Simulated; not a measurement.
# KTiS2 in the alpha-NaFeO2 structure: Hubbard U from linear response

Linear response gives U from how a shell's filling answers a small shift of its potential. The runs below do this for KTiS2 in the alpha-NaFeO2 structure.

Main program and level: unnamed code; functionals named at each step; plane waves, U on orthogonalised atomic orbitals unless named otherwise, collinear spin, no spin–orbit coupling.

### Step 1. Starting point

The structure is trigonal, space group R-3m (No. 166). Conventional cell: a = 3.598 Å, b = 3.598 Å, c = 20.838 Å, α = 90.00°, β = 90.00°, γ = 120.00°. K has 6 S at 2.97 Å nearest. Ti has 6 S at 2.48 Å nearest. S has 3 Ti at 2.48 Å and 3 K at 2.97 Å nearest. alpha-NaFeO2 prototype, lattice guessed from radii. Farther neighbours and most contacts between anions are not listed.

As a file:

```cif
data_structure
_symmetry_space_group_name_H-M 'R-3m:H'
_symmetry_Int_Tables_number 166
_cell_length_a 3.5985
_cell_length_b 3.5985
_cell_length_c 20.8379
_cell_angle_alpha 90.000
_cell_angle_beta 90.000
_cell_angle_gamma 120.000
_cell_volume 233.68
loop_
_atom_site_label
_atom_site_type_symbol
_atom_site_symmetry_multiplicity
_atom_site_Wyckoff_symbol
_atom_site_fract_x
_atom_site_fract_y
_atom_site_fract_z
_atom_site_occupancy
K1 K 3 a 0.00000 0.00000 0.00000 1
Ti1 Ti 3 b 0.33333 0.66667 0.16667 1
S1 S 6 c 0.00000 0.00000 0.23142 1
```

This cell was built for the study (alpha-NaFeO2 prototype, lattice guessed from radii), not taken from an experiment; the compound need not form in this structure.

The parent cell was relaxed beforehand under LDA with U = 3 eV on Ti d, ortho-atomic projectors, D3(BJ) dispersion, from parallel moments.

### Step 2. The magnetic state

The response depends on the magnetic state, so a state is chosen first, with a typed U.

2 starts were run under PBEsol with U = 2.94 eV on Ti d, ortho-atomic projectors; the lowest per atom is taken, and its run is shown. Energies are taken at zero occupation width.

Input file input.yaml:

```yaml
crystal:
  lattice:
    - [1.799228054, 1.038784801, 6.94598067]
    - [-1.799228054, 1.038784801, 6.94598067]
    - [0.0, -2.077569602, 6.94598067]
  atoms:
    - { symbol: K, position: [0.0, 0.0, 0.0] }
    - { symbol: Ti, position: [0.5, 0.5, 0.5], spin: 1.0 }
    - { symbol: S, position: [0.231424839, 0.231424839, 0.231424839] }
    - { symbol: S, position: [0.768575161, 0.768575161, 0.768575161] }
magnetization:
  spin_polarized: true
kpoints:
  mp_grid: { grid: [8, 8, 8] }
hamiltonian:
  xc: pbesol
  hubbard:
    sites: [{ species: Ti, l: d, u_eff: 2.94 }]
    projectors: ortho-atomic
scf:
  occupations: { method: fermi_dirac, width: 0.05 }
output:
  eigenvalues: true
```

Run with:

```console
$ dft run input.yaml --threads 4 --pin off --max-ram 8192MiB --backend cpu --events-out ev --progress --plain --runs-dir out
```

Numbers of over 12 decimals in the logs are rounded to 6 here.

Output:

```text
basis.fft_grid_basis auto: the FFT boxes are laid along the combinations [[1, 0, -1], [0, 1, -1], [0, 0, 1]] of the cell's own vectors, 3.598, 3.598 and 7.250 Å long. The dense box has 25×25×50 points. Along the cell's own vectors, as sized, it would have 50×50×50, 4.00 times as many. Of the 12 symmetry operations that the crystal satisfies within crystal.symmetry.tolerance (time reversal apart; of a slab, those that [...]
Engine: dft, aarch64-unknown-linux-gnu
Pseudopotentials: kind: paw
Pseudopotential: K, paw, valence charge 9, recommended cutoff 420 eV (normal), K.paw
Pseudopotential: Ti, paw, valence charge 12, recommended cutoff 420 eV (normal), Ti.paw
Pseudopotential: S, paw, valence charge 6, recommended cutoff 420 eV (normal), S.paw
Functional definition: PBEsol
  exchange = pbesol_x
  correlation = pbesol_c
Crystal: 4 atoms, lattice volume = 77.893 Å³
Basis set: ecut = 420 eV, 1499 PW (Γ), FFT grids on a1−a3, a2−a3, a3
Bands: 21, of which v1, the nominal top of the filled ones, is band 17 counted from 1 (16 counted from 0)
Symmetry: 12 space group operations
Space group: R-3m (ITA 166), of the structure as read, at distance tolerance 4.3e-5 Å
Magnetic group: BNS 166.97 (UNI 1327), of the structure as read, at distance tolerance 4.3e-5 Å
k-points: 65 of 512
Non-local potential: K, projectors of the file, l = 0: 3, l = 1: 2, l = 2: 2
Non-local potential: Ti, projectors of the file, l = 0: 3, l = 1: 2, l = 2: 3, l = 3: 1
Non-local potential: S, projectors of the file, l = 0: 2, l = 1: 2, l = 2: 2
[...]
SCF converged after 24 iterations
Magnetization: 1.0000 μB (17.0000 up, 16.0000 down)
Absolute magnetization: 1.1420 μB (∫|ρ↑−ρ↓|, with the PAW one-centre terms)
Spin contamination: 0.0088 ħ² per cell (⟨S²⟩ above its minimum at these occupations)
Per-site moments (μB) at R_I (Å): [(0.00250587, 1.225466), (0.800525, 1.021906), (-0.019495, 1.021906), (-0.019495, 1.021906)]
Free energy (F): -5762.923779 eV
Harris-Foulkes:  -5762.923779 eV  (|F-HF|=1.34e-9)
Internal energy: -5762.923779 eV  (E = F + TS)
E sigma→0 (E₀):  -5762.923779 eV
Entropy (-TS):   -0.000001 eV (-0.000 meV/atom)
Fermi energy:    9.215505 eV
--- Per-component energies (eV) ---
  E_band       = -258.968883
  E_kinetic    = 745.576329
  E_local      = -1854.017374  (includes V_loc(G=0)·N_el)
  E_nonlocal   = 80.016118
  E_hartree    = 721.662673
  E_xc         = -426.200553
  E_vxc        = -464.928715  (∫ρ·V_xc dr)
  E_hubbard    = 1.955016  (on-site DFT+U / exact-exchange correction)
  E_vhub       = 0.064656  (the Hubbard potential's part of the band-sum identity)
  E_paw        = -2952.471874  (= ΣΔE_a)
  E_vpaw       = -209.007173  (= ΣTr[D̂ρ^β])
  E_aug_tail   = 0.000115  (compensation charges beyond the density's cutoff)
  E_ewald      = -2079.815396
  E_core_change = 0.371168  (= ΣΔE_core)
  E_smearing   = -0.000001  (= −TS)
  E_closure    = 0.000000  (closes the sum)
  Σ components = -5762.923779   (vs F -5762.923779, Δ=0.00e0)
--- Band table (eV; the first three rows and the last of 130) ---
  k-point 0 ↑: bands = [... 13 lower, 7.3546, 7.9241, 7.9241, 8.1034, 9.8421, 9.8421, 11.6505, 11.6505]
  k-point 1 ↑: bands = [... 13 lower, 6.8433, 7.3814, 7.5672, 8.3021, 9.9767, 10.1534, 11.3449, 11.6163]
  k-point 2 ↑: bands = [... 13 lower, 5.7527, 6.9866, 7.1002, 8.2608, 10.1264, 10.4487, 11.2367, 11.7536]
  k-point 64 ↓: bands = [... 13 lower, 6.2678, 7.7621, 7.7621, 10.4616, 10.4616, 11.7852, 12.1732, 12.3703]
Occupation matrices written to <dir>
```

It took 30 s on 4 threads of Arm Neoverse V1, shared host; peak memory 1.4 GiB; 1.9 min of CPU time.

In the SCF lines HF is the Harris–Foulkes energy and dr2 the Hartree energy of the density residual, in eV; the loop may stop once dr2 is under the threshold and the program's other checks hold. Hψ counts applications of the Hamiltonian.

| start | atoms | final state | energy (meV an atom) |
| --- | --- | --- | --- |
| parallel + | 4 | ferromagnetic | 0.0 |
| compensated q=(0,0,1/2) +− | 8 | antiferromagnetic | 1.8 |

Spin moment in the sphere by atom:

| atom | spin moment in the sphere (μB) |
| --- | --- |
| K1 | 0.003 |
| Ti2 | 0.801 |
| S3 | -0.019 |
| S4 | -0.019 |

Spin density of the compensated q=(0,0,1/2) +− start:

Spin density in the ac plane at fractional y = 0.000, with atoms of K within 0.2 Å of it.

Ten even steps from '_' (-7.66 × 1e-3 e/Å³) to '@' (7.60 × 1e-3 e/Å³), each cell a mean:
```
++======++++++++--::::--==++++======++++
++++======++++****==::____::--==++======
==========++++++**%%##==::____::==++++==
++==========++++++**##@@%%**++::..::==++
****++==========++++++**####@@@@**--::==
--**%%##++==========++++++++++##@@%%++::
--::++@@@@##**++++++++============**##**
++==::::++@@%%%%%%**++++++==========++++
++++==::....--++##@@##**++++++==========
====++====::____..--####**++++==========
++++====++++==::....::==****++++======++
++++++======++++++==------++++++++======
==++++++========**####**++====++++++====
==++++++++====----++##@@@@##**++==++++++
++++++++++++====--..::++##@@@@%%**++==++
==++++++++++++====--::__..--==##%%##++==
----==++++++++++++====--::::____--**##++
**--..::==++++++++++++========--__..==##
**##==____::--========++++++++++++--::--
==++####==__......--======++++++++++====
====++##%%%%**==::__::--====++++++++++++
++++==++++##@@@@%%**::::--====++++++++++
==++++++====++##%%%%##++----====++++++==
======++++++======++******========++++++
```
Columns run along a (7.3 Å), rows up along c (14.5 Å). Atoms in or near the plane, at fractional coordinates: K at (0.00, 0.00), K at (0.00, 0.50).

### Step 3. PBE, q-mesh 2×2×2

A mesh of wavevectors stands for a supercell in which the shifted site is farther from its images.

Edit input.yaml of step 2 so:

```diff
@@ -7,3 +7,3 @@
     - { symbol: K, position: [0.0, 0.0, 0.0] }
-    - { symbol: Ti, position: [0.5, 0.5, 0.5], spin: 1.0 }
+    - { symbol: Ti, position: [0.5, 0.5, 0.5], spin: 0.9 }
     - { symbol: S, position: [0.231424839, 0.231424839, 0.231424839] }
@@ -13,8 +13,9 @@
 kpoints:
-  mp_grid: { grid: [8, 8, 8] }
+  mp_grid: { grid: [6, 6, 6] }
 hamiltonian:
-  xc: pbesol
+  xc: pbe
   hubbard:
-    sites: [{ species: Ti, l: d, u_eff: 2.94 }]
+    sites: [{ species: Ti, l: d, u_eff: linear-response }]
     projectors: ortho-atomic
+    lr: { qmesh: [2, 2, 2] }
 scf:
```

Output:

```text
[...]
davidson cushion auto → off  (block headroom 4 ≥ Hubbard manifold empty extent 4; pin scf.eigensolver.cushion to override)
LR-U cycle 1: input U_eff = [0.000] eV
Crystal: 4 atoms, lattice volume = 77.893 Å³
Basis set: ecut = 420 eV, 1499 PW (Γ), FFT grids on a1−a3, a2−a3, a3
Bands: 21, of which v1, the nominal top of the filled ones, is band 17 counted from 1 (16 counted from 0)
Symmetry: 12 space group operations
[...]
k-points: 32 of 216
[...]
Starting moments: Σ|m| = 0.9 μB on 1 of 4 sites
[...]
SCF iter   8: F=—  HF=-5846.900592 eV  |F-HF|=—  |Δ(HF+E_count)|=   2.16e-3  Δρ=8.80e-4 (↑6.46e-4 ↓8.80e-4)  dr2=2.49e-3  dr2_m=2.95e-5  M=0.643 μB ∫|m|=0.713 μB  β_m=0.30  ethr=8.74e-6  ⟨swp⟩=4.0  Hψ=3626  notcnv=0  defer=2
[...]
spin-set hold released at iteration 8 (site moments contracting): the magnetisation degrees of freedom join the quasi-Newton model from the next iteration; the mixer history was flushed
SCF iter   9: F=—  HF=-5846.900454 eV  |F-HF|=—  |Δ(HF+E_count)|=   1.37e-4  Δρ=4.58e-4 (↑2.77e-4 ↓4.58e-4)  dr2=8.63e-4  dr2_m=2.88e-5  M=0.643 μB ∫|m|=0.712 μB  β_m=0.43  ethr=7.56e-6  ⟨swp⟩=3.6  Hψ=2789  notcnv=0  defer=1
[...]
SCF iter  19: F=-5846.900703 eV  HF=-5846.900703 eV  |F-HF|=0.00e0  |Δ(HF+E_count)|=  5.46e-12  Δρ=2.06e-8 (↑1.99e-8 ↓2.06e-8)  dr2=1.91e-12  dr2_m=1.99e-14  M=0.657 μB ∫|m|=0.728 μB  ethr=1.00e-12  ⟨swp⟩=2.0  Hψ=2444  notcnv=0
SCF 1 converged in 19 iterations: F = -5846.900703 eV  dr2 = 1.91e-12
[...]
LR-U reference ψ shed before the perturbed-orbit SCFs — 0.03 GiB of wavefunction and exchange-operator storage released
NSCF: frozen V_eff on 32 k-points
[...]
DFPT response loops at q = (0, 0, -0.5) (fractional): preconditioner auto → Kerker (q_TF=auto, 2.364 Å⁻¹) (partly filled bands, converged f_vac=0.011); β = 1.00, the filter's whole step (`scf.mixing.beta` (0.30) is not read by the response loops under this deck's `scf.mixing.preconditioner`; to damp them name `kerker` or `kerker_dos`, under which they read `scf.mixing.beta`, and type it under 1.00, their step now; both keys bind the ground state too); Broyden in place of MSR1
[...]
LR-U cycle 1: largest |computed − input| of the U and V asked for = 4.5994 eV
LR-U result after 1 cycle(s), on the 2×2×2 q mesh at shift [0, 0, 0]:
  orbit [1]: n₀ = 2.7836, χ₀ = -1.7715 eV⁻¹, χ = -0.1931 eV⁻¹, U = 4.599 eV (written back: yes)
  q = [0.0000, 0.0000, 0.0000], weight 0.1250: sites [1] shifted on 32 pairs of k-points with 29 bands, 7 passes, the loops' stops and last bands leave some 1.1e-4 eV⁻¹ in χ
[...]
SCF 2 converged in 21 iterations: F = -5843.532787 eV  dr2 = 1.71e-9
Symmetry: 4 space group operations
k-points: 68 of 216
[...]
SCF converged after 21 iterations
Magnetization: 1.0000 μB (17.0000 up, 16.0000 down)
Absolute magnetization: 1.1546 μB (∫|ρ↑−ρ↓|, with the PAW one-centre terms)
[...]
Per-site moments (μB) at R_I (Å): [(0.000630041, 1.225466), (0.838054, 1.021906), (-0.022947, 1.021906), (-0.022947, 1.021906)]
Free energy (F): -5843.532787 eV
[...]
Internal energy: -5843.532787 eV  (E = F + TS)
E sigma→0 (E₀):  -5843.532787 eV
Fermi energy:    9.283538 eV
[...]
--- Band table (eV; the first three rows and the last of 64) ---
  k-point 0 ↑: bands = [... 13 lower, 7.4108, 7.5002, 8.0579, 8.0579, 10.6049, 10.6049, 11.8288, 11.8288]
  k-point 1 ↑: bands = [... 13 lower, 6.3688, 7.4844, 7.5660, 7.7827, 10.7132, 10.9763, 11.4501, 11.8253]
  k-point 2 ↑: bands = [... 13 lower, 6.0218, 6.8133, 6.8690, 7.5759, 10.7118, 11.0104, 11.7165, 12.3022]
  k-point 31 ↓: bands = [... 13 lower, 6.4394, 7.8865, 7.8865, 11.1225, 11.1225, 12.4163, 12.4945, 12.6076]
Occupation matrices written to <dir>
```

Run time: 68 s. Hardware: 4 threads; peak memory 0.8 GiB; 4.4 min of CPU time.

Bare and screened response, and U:

```
site  electrons  χ₀ (1/eV)  χ (1/eV)  U (eV)
 Ti2      2.784     -1.772   -0.1931    4.60
```

For Ti2 the on-site elements alone give 1/χ₀ − 1/χ = 4.62 eV, the inverses of the full matrices 4.49 eV, and the program reports 4.60 eV, after an interpolation towards a dense mesh that it makes on unshifted meshes and on single cells of several shells. The state, moments and gap printed next belong to the closing SCF at this U.

Read from the output:

```yaml
magnetization: 1 μB
final_state: ferromagnetic
largest_moment: 0.838 μB
```

U on Ti is 4.60 eV.

The run warns that the state on which the response was measured is in doubt.

### Step 4. PBEsol, q-mesh 2×2×2

U mends what the functional lacks, so it depends on the functional.

Edit input.yaml of step 3 so:

```diff
@@ -15,3 +15,3 @@
 hamiltonian:
-  xc: pbe
+  xc: pbesol
   hubbard:
```

Output:

```text
[...]
LR-U cycle 1: input U_eff = [0.000] eV
Crystal: 4 atoms, lattice volume = 77.893 Å³
Basis set: ecut = 420 eV, 1499 PW (Γ), FFT grids on a1−a3, a2−a3, a3
Bands: 21, of which v1, the nominal top of the filled ones, is band 17 counted from 1 (16 counted from 0)
Symmetry: 12 space group operations
[...]
k-points: 32 of 216
[...]
Starting moments: Σ|m| = 0.9 μB on 1 of 4 sites
[...]
SCF iter  18: F=-5765.343137 eV  HF=-5765.343137 eV  |F-HF|=4.55e-12  |Δ(HF+E_count)|=  4.73e-11  Δρ=9.32e-8 (↑9.32e-8 ↓3.64e-8)  dr2=9.86e-12  dr2_m=2.11e-12  M=0.561 μB ∫|m|=0.615 μB  ethr=1.00e-12  ⟨swp⟩=2.8  Hψ=2540  notcnv=0
SCF 1 converged in 18 iterations: F = -5765.343137 eV  dr2 = 9.86e-12
[...]
LR-U cycle 1: largest |computed − input| of the U and V asked for = 4.5953 eV
LR-U result after 1 cycle(s), on the 2×2×2 q mesh at shift [0, 0, 0]:
[...]
SCF 2 converged in 24 iterations: F = -5761.876051 eV  dr2 = 7.05e-10
Symmetry: 4 space group operations
k-points: 68 of 216
[...]
SCF converged after 24 iterations
an eigenvalue changed by more than its tolerance at an iteration that met the thresholds in force, so the SCF went on 1 time: the last check found none over its tolerance
Magnetization: 1.0000 μB (17.0000 up, 16.0000 down)
Absolute magnetization: 1.1619 μB (∫|ρ↑−ρ↓|, with the PAW one-centre terms)
[...]
Per-site moments (μB) at R_I (Å): [(0.000678391, 1.225466), (0.834914, 1.021906), (-0.024756, 1.021906), (-0.024756, 1.021906)]
Free energy (F): -5761.876051 eV
[...]
Internal energy: -5761.876051 eV  (E = F + TS)
E sigma→0 (E₀):  -5761.876051 eV
Fermi energy:    9.166125 eV
[...]
--- Band table (eV; the first three rows and the last of 64) ---
  k-point 0 ↑: bands = [... 13 lower, 7.3847, 7.4099, 7.9724, 7.9724, 10.3807, 10.3807, 11.7225, 11.7225]
  k-point 1 ↑: bands = [... 13 lower, 6.2702, 7.3952, 7.4610, 7.7370, 10.5040, 10.7944, 11.3091, 11.6940]
  k-point 2 ↑: bands = [... 13 lower, 5.9047, 6.7128, 6.7553, 7.5411, 10.5335, 10.8816, 11.5539, 12.1294]
  k-point 31 ↓: bands = [... 13 lower, 6.3097, 7.8068, 7.8068, 10.9716, 10.9716, 12.1952, 12.2898, 12.5232]
Occupation matrices written to <dir>
```

Wall time 67 s (4 threads); peak memory 0.8 GiB; 4.3 min of CPU time.

Bare and screened response, and U:

| site | electrons | χ₀ (1/eV) | χ (1/eV) | U (eV) |
| --- | --- | --- | --- | --- |
| Ti2 | 2.800 | -1.753 | -0.1931 | 4.60 |

For Ti2 the on-site elements alone give 1/χ₀ − 1/χ = 4.61 eV, the inverses of the full matrices 4.49 eV, and the program reports 4.60 eV, after an interpolation towards a dense mesh that it makes on unshifted meshes and on single cells of several shells. The state, moments and gap printed next belong to the closing SCF at this U.

Read from the output:

```
magnetization  : 1 μB
final state    : ferromagnetic
largest moment : 0.835 μB
```

U on Ti is 4.60 eV here against 4.60 eV (-0.1 %) in the run that differs in the functional alone (PBE, q-mesh 2×2×2), at 0.98 times its CPU time.

The run warns that the state on which the response was measured is in doubt.

### Step 5. PBE, q-mesh 2×2×2, 0.25 holes a magnetic atom

Added charge changes the screening, and the filling of the shell where it goes there.

Edit input.yaml of step 4 so:

```diff
@@ -12,2 +12,3 @@
   spin_polarized: true
+total_charge: 0.25
 kpoints:
@@ -15,3 +16,3 @@
 hamiltonian:
-  xc: pbesol
+  xc: pbe
   hubbard:
@@ -21,3 +22,3 @@
 scf:
-  occupations: { method: fermi_dirac, width: 0.05 }
+  occupations: { method: fermi_dirac, width: 0.1 }
 output:
```

Output:

```text
[...]
LR-U cycle 1: input U_eff = [0.000] eV
Crystal: 4 atoms, lattice volume = 77.893 Å³
Basis set: ecut = 420 eV, 1499 PW (Γ), FFT grids on a1−a3, a2−a3, a3
Bands: 21, of which v1, the nominal top of the filled ones, is band 16 counted from 1 (15 counted from 0)
Symmetry: 12 space group operations
[...]
k-points: 32 of 216
[...]
k-point 0 ↑: bands = [... 12 lower, 5.6883, 7.3362, 7.4940, 7.9934, 8.0134, 10.1978, 10.5687, 11.6924, ... 1 higher]
  k-point 1 ↑: bands = [... 12 lower, 5.7805, 6.4897, 7.1220, 7.4849, 7.8330, 10.4511, 10.9226, 11.3119, ... 1 higher]
  k-point 2 ↑: bands = [... 12 lower, 4.9916, 5.9562, 6.5669, 6.8661, 7.5014, 10.6700, 11.0347, 11.3880, ... 1 higher]
  k-point 67 ↓: bands = [... 12 lower, 5.9646, 6.4259, 7.7925, 7.7954, 10.8005, 11.0313, 12.0073, 12.3954, ... 1 higher]
Occupation matrices written to <dir>
[key lines of the parts left out:]
SCF converged after 2 iterations
Magnetization: 0.7736 μB (16.7618 up, 15.9882 down)
Free energy (F): -5845.515372 eV
Fermi energy:    8.006614 eV
```

Run time: 1.9 min. Hardware: 4 threads; peak memory 1.1 GiB.

The response of each shell:

```csv
site,electrons,χ₀ (1/eV),χ (1/eV),U (eV)
Ti2,2.698,-1.612,-0.1878,4.69
```

For Ti2 the on-site elements alone give 1/χ₀ − 1/χ = 4.70 eV, the inverses of the full matrices 4.59 eV, and the program reports 4.69 eV, after an interpolation towards a dense mesh that it makes on unshifted meshes and on single cells of several shells. The state, moments and gap printed next belong to the closing SCF at this U.

This step gave:

* magnetization: 0.774 μB
* final state: ferromagnetic
* largest moment: 0.749 μB

U on Ti is 4.69 eV. No earlier run differs from this one in a single respect, so no shift is read off.

The run warns that the state on which the response was measured is in doubt.

### Step 6. PBE, q-mesh 2×2×2, 0.25 electrons a magnetic atom

Added charge changes the screening, and the filling of the shell where it goes there.

Edit input.yaml of step 5 so:

```diff
@@ -12,3 +12,3 @@
   spin_polarized: true
-total_charge: 0.25
+total_charge: -0.25
 kpoints:
```

Output:

```text
[...]
LR-U cycle 1: input U_eff = [0.000] eV
Crystal: 4 atoms, lattice volume = 77.893 Å³
Basis set: ecut = 420 eV, 1499 PW (Γ), FFT grids on a1−a3, a2−a3, a3
Bands: 22, of which v1, the nominal top of the filled ones, is band 17 counted from 1 (16 counted from 0)
Symmetry: 12 space group operations
[...]
k-points: 32 of 216
[...]
k-point 1 ↑: bands = [... 13 lower, 6.5421, 7.2133, 7.4922, 7.9027, 10.2971, 10.8674, 11.7642, 12.1608, ... 1 higher]
  k-point 2 ↑: bands = [... 13 lower, 6.1598, 6.5982, 6.8982, 7.6119, 10.5038, 11.0823, 11.9366, 12.4814, ... 1 higher]
  k-point 67 ↓: bands = [... 13 lower, 6.3876, 7.9102, 7.9213, 11.3633, 11.8276, 12.2922, 12.5624, 12.9924, ... 1 higher]
Occupation matrices written to <dir>
[key lines of the parts left out:]
SCF converged after 2 iterations
Magnetization: 1.2499 μB (17.2499 up, 16.0001 down)
Free energy (F): -5841.035334 eV
Fermi energy:    9.932190 eV
```

It took 1.8 min on 4 threads; peak memory 1.2 GiB; 7 min of CPU time.

The response of each shell:

| site | electrons | χ₀ (1/eV) | χ (1/eV) | U (eV) |
| --- | --- | --- | --- | --- |
| Ti2 | 2.876 | -1.885 | -0.1950 | 4.58 |

For Ti2 the on-site elements alone give 1/χ₀ − 1/χ = 4.60 eV, the inverses of the full matrices 4.46 eV, and the program reports 4.58 eV, after an interpolation towards a dense mesh that it makes on unshifted meshes and on single cells of several shells. The state, moments and gap printed next belong to the closing SCF at this U.

Read from the output:

| Quantity | Value |
| --- | --- |
| magnetization | 1.25 μB |
| final state | ferromagnetic |
| largest moment | 0.994 μB |

U on Ti is 4.58 eV here against 4.69 eV (-2 %) in the run that differs in the filling alone (PBE, q-mesh 2×2×2, 0.25 holes a magnetic atom), at 0.96 times its CPU time.

The run warns that the state on which the response was measured is in doubt.

[end of part 1 of 3]

[Logs and program files are shortened in this print: banners, set-up blocks, solver, clock and traceback lines can be left out without a mark of their own.]

[Logs are printed without paths, hosts, clocks, repeated set-up lines and the standing remarks that a program may print on its own settings, such as how far it seeks lower states.]

[Hosts, paths, dates, database ids (printed as entryN), source tags and the programs' standing remarks are cut or masked in the printed files.]

[Where a cell is said to come from a database of computed structures, the database is the Materials Project.]
